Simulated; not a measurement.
Entries from a set of simulations; values are calculated unless marked as measured.

```cif
data_pds2
_symmetry_space_group_name_H-M 'P 1'
_symmetry_Int_Tables_number 1
_cell_length_a 3.5120
_cell_length_b 3.5120
_cell_length_c 34.7157
_cell_angle_alpha 90.000
_cell_angle_beta 90.000
_cell_angle_gamma 120.000
_cell_volume 370.81
loop_
_atom_site_label
_atom_site_type_symbol
_atom_site_fract_x
_atom_site_fract_y
_atom_site_fract_z
_atom_site_occupancy
S1 S 0.66667 0.33333 0.46377 1
Pd2 Pd 0.00000 0.00000 0.50000 1
S3 S 0.33333 0.66667 0.53623 1
_calc_subject 'The 1T-PdS2 monolayer under a gate'
_calc_method 'plane-wave DFT, PBE-D3(BJ), built-in PAW (and 1 further level or step)'
_calc_program 'unnamed code'
_calc_settings_of_one_run 'cutoff 420 eV, 48×48×1 k-mesh, Fermi-Dirac occupations, smearing width 0.02585 eV, 1 layers, stack 1T-PdS2 monolayer, gates one, above, added electrons 0, PAW set soft 2, distance from the layer to a gate 6.5 Å'
_calc_cost '12 runs, 33 min in all on 4 threads of Arm Neoverse V2, shared host (the runs of this entry)'
_calc_notes 'The program’s warnings: xc potential rough in thin density. Spin-orbit coupling is left out, which matters for the bands of elements this heavy.'
_calc_gap_with_uncharged_gates '1.21 eV'
_calc_gate_voltage_at_10x1e13_holes_per_cm2 '-10.70 V'
_calc_fermi_level_shift_at_10x1e13_holes_per_cm2 '-0.68 eV'
_calc_gate_voltage_at_10x1e13_electrons_per_cm2 '+10.12 V'
_calc_fermi_level_shift_at_10x1e13_electrons_per_cm2 '+0.62 eV'
_calc_total_capacitance_near_8x1e13_holes_per_cm2 '1.58 µF/cm²'
_calc_mean_quantum_capacitance_near_2x1e13_holes_per_cm2 '74 µF/cm²'
```

[Logs are printed without paths, hosts, clocks, repeated set-up lines and the standing remarks that a program may print on its own settings, such as how far it seeks lower states.]

[Hosts, paths, dates, database ids (printed as entryN), source tags and the programs' standing remarks are cut or masked in the printed files.]

[Maps of the electrostatic potential energy from the program leave out the sawtooth potential of an applied field or a dipole correction, so their vacuum need not be flat; planar profiles and work functions include it.]
